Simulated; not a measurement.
# Ir(100) / 1 layer LiF / Ir(100): current against voltage, part 2 of 2

How does Ir(100) / 1 layer LiF / Ir(100) conduct as the bias rises, and where does the voltage fall?

unnamed code; plane-wave DFT, PBE+D3(BJ), PAW files; relaxation of a short slab with its lowest layers held; PAW set soft_1 (the session's first sound run).

So far. Step 2 (Relaxing the junction's middle): The largest force component on a free atom ends at 0.015 eV/Å, under the tolerance of 0.03, after 7 steps.

**3. Current against voltage**

Bulk layers are now laid under and over the relaxed middle, so that the leads repeat exactly. The density is solved on a 7×7 mesh with one point along the slab's normal, since vacuum closes the cell; the transmission takes a finer 20×20 mesh, because tunnelling weighs small parts of the zone. The current is taken at 300 K, and the energy step of 0.036 eV resolves that Fermi function; the density is filled with the wider smearing of 0.1 eV, which the coarser mesh needs. The outer part of each lead acts as a reservoir.

This step: plane-wave DFT, PBE, PAW files; density and current solved under bias between two reservoirs (Landauer), middle relaxed in a short slab, bulk layers laid on; PAW set soft_1.

System of this step: Ir(100) / 1 layer LiF / Ir(100). The cell holds 27 atoms: 25 Ir, 1 F and 1 Li. Cell: a = 2.715 Å, b = 2.715 Å, c = 63.261 Å, α = 90.0°, β = 90.0°, γ = 90.0°. It derives from LiF and Ir. Regions: left lead, 13 atoms (13 Ir); barrier, 2 atoms (1 F and 1 Li); right lead, 12 atoms (12 Ir). Vacuum lies along c.

input.yaml reads:

```yaml
crystal:
  lattice:
    - [2.7148657757, 0.0, 0.0]
    - [0.0, 2.7148657757, 0.0]
    - [0.0, 0.0, 63.2613457177]
  atoms:
    - { symbol: Ir, position: [0.0, 0.0, 0.1106520881] }
    - { symbol: Ir, position: [0.5, 0.5, 0.1409976329] }
    - { symbol: Ir, position: [0.0, 0.0, 0.1713431777] }
    - { symbol: Ir, position: [0.5, 0.5, 0.2016887225] }
    - { symbol: Ir, position: [0.0, 0.0, 0.2320342673] }
    - { symbol: Ir, position: [0.5, 0.5, 0.2623798121] }
    - { symbol: Ir, position: [0.0, 0.0, 0.2927253568] }
    - { symbol: Ir, position: [0.5, 0.5, 0.3230709016] }
    - { symbol: Ir, position: [0.0, 0.0, 0.3534164464] }
    - { symbol: Ir, position: [0.5, 0.5, 0.3837619912] }
    - { symbol: Ir, position: [0.0, 0.0, 0.414107536] }
    - { symbol: Ir, position: [0.5, 0.5, 0.4447337603] }
    - { symbol: Ir, position: [0.0, 0.0, 0.4739690566] }
    - { symbol: F, position: [0.0, 0.0, 0.515220333] }
    - { symbol: Li, position: [0.5, 0.5, 0.5151087993] }
    - { symbol: Ir, position: [0.0, 0.0, 0.5567198389] }
    - { symbol: Ir, position: [0.5, 0.5, 0.585892464] }
    - { symbol: Ir, position: [0.0, 0.0, 0.6162380088] }
    - { symbol: Ir, position: [0.5, 0.5, 0.6465835536] }
    - { symbol: Ir, position: [0.0, 0.0, 0.6769290984] }
    - { symbol: Ir, position: [0.5, 0.5, 0.7072746432] }
    - { symbol: Ir, position: [0.0, 0.0, 0.7376201879] }
    - { symbol: Ir, position: [0.5, 0.5, 0.7679657327] }
    - { symbol: Ir, position: [0.0, 0.0, 0.7983112775] }
    - { symbol: Ir, position: [0.5, 0.5, 0.8286568223] }
    - { symbol: Ir, position: [0.0, 0.0, 0.8590023671] }
    - { symbol: Ir, position: [0.5, 0.5, 0.8893479119] }
kpoints:
  mp_grid: { grid: [7, 7, 1] }
hamiltonian:
  xc: pbe
  pseudopotentials: { kind: paw, paw: { folder: soft_1 } }
scf:
  occupations: { method: fermi_dirac, width: 0.1 }
  max_iter: 80
output:
  current_voltage:
    leads: [[4, 6], [21, 23]]
    bias: [0.25, 0.5, 1.0]
    kmesh: [20, 20]
    de: 0.036
    electrode_ends: [12, 15]
  write_potential: true
  write_density: true
  volumetric_format: npy
  elf: true
```

The run is started by

```sh
> dft run input.yaml --threads 4 --pin off --max-ram 15360MiB --backend cpu --events-out ev --progress --plain --runs-dir out
```

Numbers of over 12 decimals in the logs are rounded to 6 here.

The log of the run:

```text
[...]
Crystal: 27 atoms, lattice volume = 466.268 Å³
Basis set: ecut = 420 eV, 9287 PW (Γ)
Bands: 261, of which v1, the nominal top of the filled ones, is band 218 counted from 1 (217 counted from 0)
Symmetry: 8 space group operations
[...]
k-points: 10 of 49
[...]
SCF iter   1: F=—  HF=-299435.810904 eV  |F-HF|=—  |Δ(HF+E_count)|=         —  Δρ=5.29e-2  dr2=9.48e1  ethr=3.10e-3  ⟨swp⟩=6.9  Hψ=9931  notcnv=0  defer=34
[...]
SCF iter  11: F=-299432.322791 eV  HF=-299432.322791 eV  |F-HF|=6.34e-9  |Δ(HF+E_count)|=   7.57e-9  Δρ=1.29e-6  dr2=1.66e-8  ethr=2.30e-11  ⟨swp⟩=12.2  Hψ=8313  notcnv=0
SCF 1 converged in 11 iterations: F = -299432.322791 eV  dr2 = 1.66e-8
[...]
bias +0 V, iteration  1: dr2 1.02e-1 eV, mean Fermi level 18.5858 eV
bias +0 V, iteration  2: dr2 4.54e-3 eV, mean Fermi level 18.5898 eV
bias +0 V, iteration  3: dr2 2.66e-4 eV, mean Fermi level 18.5881 eV
bias +0 V, iteration  4: dr2 2.84e-5 eV, mean Fermi level 18.5883 eV
bias +0 V, iteration  5: dr2 4.36e-6 eV, mean Fermi level 18.5885 eV
bias +0 V, iteration  6: dr2 1.71e-7 eV, mean Fermi level 18.5885 eV
bias +0 V, iteration  7: dr2 9.05e-9 eV, mean Fermi level 18.5885 eV
bias +0.25 V, iteration  1: dr2 1.04e2 eV, mean Fermi level 18.5844 eV
bias +0.25 V, iteration  2: dr2 1.93e1 eV, mean Fermi level 18.5891 eV
bias +0.25 V, iteration  3: dr2 1.65e-1 eV, mean Fermi level 18.5889 eV
bias +0.25 V, iteration  4: dr2 1.34e-3 eV, mean Fermi level 18.5895 eV
bias +0.25 V, iteration  5: dr2 1.95e-4 eV, mean Fermi level 18.5895 eV
bias +0.25 V, iteration  6: dr2 7.51e-6 eV, mean Fermi level 18.5895 eV
bias +0.25 V, iteration  7: dr2 1.67e-6 eV, mean Fermi level 18.5895 eV
bias +0.25 V, iteration  8: dr2 6.99e-8 eV, mean Fermi level 18.5895 eV
bias +0.5 V, iteration  1: dr2 1.34e-1 eV, mean Fermi level 18.5908 eV
bias +0.5 V, iteration  2: dr2 1.71e-2 eV, mean Fermi level 18.5922 eV
bias +0.5 V, iteration  3: dr2 7.31e-4 eV, mean Fermi level 18.5925 eV
bias +0.5 V, iteration  4: dr2 2.41e-5 eV, mean Fermi level 18.5925 eV
bias +0.5 V, iteration  5: dr2 3.70e-6 eV, mean Fermi level 18.5924 eV
bias +0.5 V, iteration  6: dr2 5.16e-7 eV, mean Fermi level 18.5924 eV
bias +0.5 V, iteration  7: dr2 6.32e-8 eV, mean Fermi level 18.5924 eV
bias +1 V, iteration  1: dr2 1.52e0 eV, mean Fermi level 18.5888 eV
bias +1 V, iteration  2: dr2 3.64e-1 eV, mean Fermi level 18.5913 eV
bias +1 V, iteration  3: dr2 5.54e-3 eV, mean Fermi level 18.5914 eV
bias +1 V, iteration  4: dr2 2.53e-4 eV, mean Fermi level 18.5914 eV
bias +1 V, iteration  5: dr2 1.52e-4 eV, mean Fermi level 18.5908 eV
bias +1 V, iteration  6: dr2 9.17e-6 eV, mean Fermi level 18.5909 eV
bias +1 V, iteration  7: dr2 2.76e-6 eV, mean Fermi level 18.5910 eV
bias +1 V, iteration  8: dr2 1.70e-7 eV, mean Fermi level 18.5909 eV
bias +1 V, iteration  9: dr2 3.44e-8 eV, mean Fermi level 18.5909 eV
transmission: 317 of 3168 steps passed
transmission: 638 of 3168 steps passed
[...]
transmission: 3168 of 3168 steps passed
[...]
SCF converged after 11 iterations
Free energy (F): -299432.322791 eV
[...]
Internal energy: -299431.599103 eV  (E = F + TS)
E sigma→0 (E₀):  -299431.960947 eV
Entropy (-TS):   -0.723688 eV (-26.803 meV/atom)
Fermi energy:    18.587394 eV
[...]
--- Band table (eV; the first three rows and the last of 10) ---
  k-point 0: bands = [... 214 lower, 17.9947, 18.0287, 18.0909, 18.2057, 18.2057, 18.2380, 18.3594, 18.3672, ... 39 higher]
  k-point 1: bands = [... 214 lower, 17.5864, 17.6855, 17.7144, 17.7930, 17.8453, 17.9496, 18.0167, 18.0740, ... 39 higher]
  k-point 2: bands = [... 214 lower, 17.9732, 17.9946, 18.0425, 18.0875, 18.0998, 18.1512, 18.1855, 18.1968, ... 39 higher]
  k-point 9: bands = [... 214 lower, 19.5853, 19.5859, 19.5893, 19.5968, 19.5990, 19.6100, 19.6251, 19.6407, ... 39 higher]
--- Current–voltage curve ---
  leads      : [4, 6] from 7.00 to 26.20 and [21, 23] from 37.06 to 56.26 Å, reservoirs outside 19.22 and 44.05
  electrodes : end at 29.98 and 35.22 Å
  density    : 293 bands, filled at a thermal energy of 1.000e-1 eV; current at 300 K
  bias (V)   current (A)   every other point   every other energy   edges, levels   drop (V)   electrons moved   misfit (meV)   iterations
        +0      0.0000e0            0.0000e0             0.0000e0        0.0000e0     +0.000            0.00e0           27.9   7
     +0.25     7.4080e-6           8.2489e-6            7.4208e-6       7.7544e-9     +0.199           2.27e-3           30.3   8
      +0.5     1.3474e-5           1.4318e-5            1.3504e-5       4.9641e-8     +0.406           4.70e-3           34.2   7
        +1     2.2382e-5           2.2345e-5            2.2371e-5       6.2540e-8     +0.836           1.07e-2           44.6   9
  At 0 V the conductance is 3.3253e-5 S, 4.5116e14 S/m².
```

Wall time 22 min (4 threads of Arm Neoverse V1, shared host); peak memory 3.6 GiB.

This run has no spin polarisation although its electron count is odd.

This step gave:

| Item | Value |
| --- | --- |
| free energy | -299432.3228 eV |
| energy at zero smearing | -299431.9609 eV |
| Fermi energy | 18.59 eV |
| conductance at 0 V | 4.51e14 S/m² |
| conductance at 0 V per cell | 0.4292 G₀ |
| current at 0.25 V | 7.41e-6 A |
| voltage drop at 0.25 V | 0.1991 V |
| current at 0.5 V | 1.35e-5 A |
| voltage drop at 0.5 V | 0.4061 V |
| current at 1 V | 2.24e-5 A |
| voltage drop at 1 V | 0.8358 V |
| cell area | 7.370 Å² |
| I/V at the lowest positive bias, per cell | 0.3824 G₀ |

Cell area 7.370 Å². Current through one cell, I against bias:

| bias (V) | current through one cell, I (μA) |
| --- | --- |
| 0.000 | 0 |
| 0.250 | 7.41 |
| 0.500 | 13.5 |
| 1.000 | 22.4 |

Curves for up to five of the biases; the window between the two Fermi levels is ±V/2. Table of transmission per spin, zone mean by energy, zero at the mean Fermi level; read off at these points:

| energy (eV) | 0 V | 0.25 V | 0.5 V | 1 V |
| --- | --- | --- | --- | --- |
| -0.792 | - | - | - | 0.185 |
| -0.720 | - | - | - | 0.198 |
| -0.648 | - | - | - | 0.215 |
| -0.612 | - | - | - | 0.222 |
| -0.540 | - | - | 0.282 | 0.239 |
| -0.468 | - | - | 0.335 | 0.228 |
| -0.396 | - | 0.377 | 0.367 | 0.235 |
| -0.360 | - | 0.367 | 0.363 | 0.247 |
| -0.288 | 0.415 | 0.376 | 0.365 | 0.272 |
| -0.216 | 0.416 | 0.380 | 0.344 | 0.313 |
| -0.144 | 0.404 | 0.378 | 0.356 | 0.320 |
| -0.108 | 0.419 | 0.387 | 0.357 | 0.352 |
| -0.072 | 0.456 | 0.389 | 0.358 | 0.366 |
| -0.036 | 0.448 | 0.394 | 0.391 | 0.349 |
| 0.000 | 0.434 | 0.390 | 0.362 | 0.343 |
| 0.036 | 0.409 | 0.376 | 0.350 | 0.323 |
| 0.108 | 0.401 | 0.377 | 0.339 | 0.306 |
| 0.144 | 0.396 | 0.364 | 0.330 | 0.314 |
| 0.216 | 0.385 | 0.355 | 0.321 | 0.299 |
| 0.288 | 0.366 | 0.349 | 0.304 | 0.278 |
| 0.360 | - | 0.316 | 0.301 | 0.248 |
| 0.396 | - | 0.318 | 0.296 | 0.250 |
| 0.468 | - | - | 0.301 | 0.229 |
| 0.540 | - | - | 0.259 | 0.224 |
| 0.612 | - | - | - | 0.198 |
| 0.648 | - | - | - | 0.196 |
| 0.720 | - | - | - | 0.181 |
| 0.792 | - | - | - | 0.159 |

The open channels of the leads at 0 V, zone mean by energy, zero at the Fermi level:

| energy (eV) | channels left | channels right |
| --- | --- | --- |
| -0.288 | 1.91 | 1.89 |
| -0.252 | 1.93 | 1.93 |
| -0.216 | 1.91 | 1.91 |
| -0.180 | 1.9 | 1.91 |
| -0.144 | 1.83 | 1.81 |
| -0.108 | 1.82 | 1.82 |
| -0.072 | 1.82 | 1.82 |
| -0.036 | 1.82 | 1.82 |
| 0.000 | 1.84 | 1.84 |
| 0.036 | 1.84 | 1.86 |
| 0.072 | 1.92 | 1.91 |
| 0.108 | 1.96 | 1.94 |
| 0.144 | 1.92 | 1.92 |
| 0.180 | 1.94 | 1.96 |
| 0.216 | 2.06 | 2.06 |
| 0.252 | 2.16 | 2.14 |
| 0.288 | 2.19 | 2.23 |

Hartree potential energy less that at 0 V, planar mean against z:

| z (Å) | 0.25 V (eV) | 0.5 V (eV) | 1 V (eV) |
| --- | --- | --- | --- |
| 0 | 4.1e-4 | 5.1e-4 | 0.00317 |
| 2 | 0.0468 | 0.0942 | 0.188 |
| 4 | 0.0927 | 0.187 | 0.372 |
| 6 | 0.125 | 0.253 | 0.502 |
| 8 | 0.125 | 0.254 | 0.502 |
| 10 | 0.124 | 0.252 | 0.499 |
| 12 | 0.121 | 0.245 | 0.489 |
| 14 | 0.115 | 0.236 | 0.472 |
| 16 | 0.110 | 0.225 | 0.455 |
| 18 | 0.104 | 0.213 | 0.435 |
| 20 | 0.0965 | 0.198 | 0.402 |
| 22 | 0.0941 | 0.191 | 0.392 |
| 24 | 0.0873 | 0.176 | 0.369 |
| 26 | 0.0738 | 0.146 | 0.325 |
| 28 | 0.0620 | 0.120 | 0.299 |
| 30 | 0.0712 | 0.143 | 0.323 |
| 32 | 0.0100 | 0.0153 | 0.0425 |
| 34 | -0.0725 | -0.154 | -0.336 |
| 36 | -0.0933 | -0.195 | -0.412 |
| 38 | -0.0930 | -0.194 | -0.407 |
| 40 | -0.0959 | -0.196 | -0.409 |
| 42 | -0.0990 | -0.202 | -0.419 |
| 44 | -0.0991 | -0.201 | -0.419 |
| 46 | -0.103 | -0.208 | -0.433 |
| 48 | -0.110 | -0.220 | -0.454 |
| 50 | -0.116 | -0.232 | -0.474 |
| 52 | -0.120 | -0.240 | -0.487 |
| 54 | -0.124 | -0.245 | -0.496 |
| 56 | -0.124 | -0.245 | -0.497 |
| 58 | -0.117 | -0.234 | -0.467 |
| 60 | -0.0753 | -0.152 | -0.299 |
| 62 | -0.0289 | -0.0587 | -0.113 |

Valence density in the ca plane at fractional y = 0.000, with atoms of Ir and F within 0.2 Å of it. It is the smooth field of the valence electrons, not physical close to the nuclei.

Values in units of 1e0 e/Å³, 5 rows by 16 columns, each cell a mean:
```
0.6 0.3 3.1 5.3 0.4 0.3 4.6 3.9 0.4 4.9 0.6 2.8 5.6 0.4 0.3 4.5
0.4 0.3 0.7 1.1 0.3 0.4 1.0 0.8 0.1 0.5 0.1 0.6 1.2 0.4 0.3 1.0
0.3 0.4 0.4 0.5 0.4 0.4 0.4 0.4 0.1 0.1 0.1 0.3 0.5 0.4 0.4 0.4
0.4 0.3 1.3 2.2 0.4 0.3 2.0 1.6 0.2 1.2 0.2 1.2 2.4 0.4 0.3 1.9
0.7 0.2 4.0 6.6 0.4 0.3 5.8 4.9 0.5 7.6 0.8 3.6 6.9 0.5 0.3 5.6
```
Columns run along c (16.0 Å, from fractional 0.37 to 0.62 of the cell), rows up along a (2.7 Å). Atoms in or near the plane, at fractional coordinates: Ir at (0.41, 0.00), Ir at (0.47, 0.00), F at (0.52, 0.00), Ir at (0.56, 0.00), Ir at (0.62, 0.00).

ELF in the ca plane at fractional y = 0.000, with atoms of Ir and F within 0.2 Å of it. It is the smooth field of the valence electrons, not physical close to the nuclei.

Values, 5 rows by 16 columns, each cell a mean:
```
0.29 0.22 0.45 0.51 0.25 0.24 0.50 0.49 0.29 0.75 0.37 0.44 0.52 0.26 0.23 0.49
0.30 0.31 0.30 0.33 0.30 0.30 0.32 0.35 0.15 0.47 0.17 0.32 0.34 0.29 0.30 0.32
0.31 0.34 0.30 0.31 0.32 0.32 0.28 0.37 0.11 0.12 0.09 0.35 0.30 0.31 0.32 0.30
0.28 0.28 0.34 0.40 0.28 0.28 0.39 0.39 0.20 0.67 0.25 0.35 0.42 0.28 0.28 0.38
0.30 0.19 0.48 0.52 0.25 0.22 0.50 0.51 0.32 0.69 0.40 0.47 0.52 0.26 0.22 0.51
```
Columns run along c (16.0 Å, from fractional 0.37 to 0.62 of the cell), rows up along a (2.7 Å). Atoms in or near the plane, at fractional coordinates: Ir at (0.41, 0.00), Ir at (0.47, 0.00), F at (0.52, 0.00), Ir at (0.56, 0.00), Ir at (0.62, 0.00).

Electrostatic potential energy in the ca plane at fractional y = 0.000, with atoms of Ir and F within 0.2 Å of it. With pseudopotentials it is smooth inside the atoms' cores, unlike the true potential.

Values in eV, 5 rows by 16 columns, each cell a mean:
```
 14 -43 -14  20   6 -47   0   8  -6  16 -40 -16  20   6 -47  -2
 17   0  11  18  16  -2  16  21  19  20   1  10  18  16  -2  14
 18  14  17  17  18  14  20  21  21  21  15  17  16  18  14  18
 16 -16   3  19  13 -19  11  18  13  19 -14   1  18  13 -20   9
 12 -49 -19  20   2 -54  -4   3 -13  14 -47 -22  20   3 -54  -6
```
Columns run along c (16.0 Å, from fractional 0.39 to 0.64 of the cell; values clipped at the 3rd and 97th percentile), rows up along a (2.7 Å). Atoms in or near the plane, at fractional coordinates: Ir at (0.41, 0.00), Ir at (0.47, 0.00), F at (0.52, 0.00), Ir at (0.56, 0.00), Ir at (0.62, 0.00).

The biased cycles converged, and the potential of a lead differs from one period to the next by at most 45 meV, within some hundredths of an eV as wanted.

By hand: at 1 V the transmission averages 0.289 per spin between −V/2 and V/2, so I ≈ G0 T V = 7.748×10⁻⁵ S × 0.289 × 1 V = 2.2e-5 A, against 2.2e-5 A from the program's sum.

**4. Differences of the sweep**

This step: plane-wave DFT, PBE, PAW files; density and current solved under bias between two reservoirs (Landauer), differences of the sweep; PAW set soft_1.

dI/dV by differences against bias:

| bias (V) | dI/dV by differences (G0 a cell) |
| --- | --- |
| 0.125 | 0.382 |
| 0.375 | 0.313 |
| 0.750 | 0.230 |

**5. Outcome**

| Item | Value |
| --- | --- |
| conductance at 0 V | 4.5e14 S/m² |
| current density at 0.25 V | 1.01e14 A/m² |
| current density at 0.5 V | 1.83e14 A/m² |
| current density at 1 V | 3.04e14 A/m² |
| voltage drop at 1 V | 0.836 V |

The junction passes 3.0e14 A/m² at 1 V and has a conductance of 4.5e14 S/m² at 0 V. With 0.43 G0 per surface cell the junction passes 23 % of the leads' 1.8 channels, far from deep tunnelling. 83.6 % of the bias falls between the cuts in the two leads at 1 V, the rest at the reservoirs. I/V changes by a factor of 0.76 from 0.25 to 1 V: the curve is sublinear. On every other k-point the current differs by up to 11 % (at 0.25 V), so the mesh isn't converged. So thin a layer is no tunnel barrier yet. Spin-orbit coupling is left out, which matters for Ir. The LiF is strained by -4.6 % in plane.

[Logs are printed without paths, hosts, clocks, repeated set-up lines and the standing remarks that a program may print on its own settings, such as how far it seeks lower states.]

[Hosts, paths, dates, database ids (printed as entryN), source tags and the programs' standing remarks are cut or masked in the printed files.]
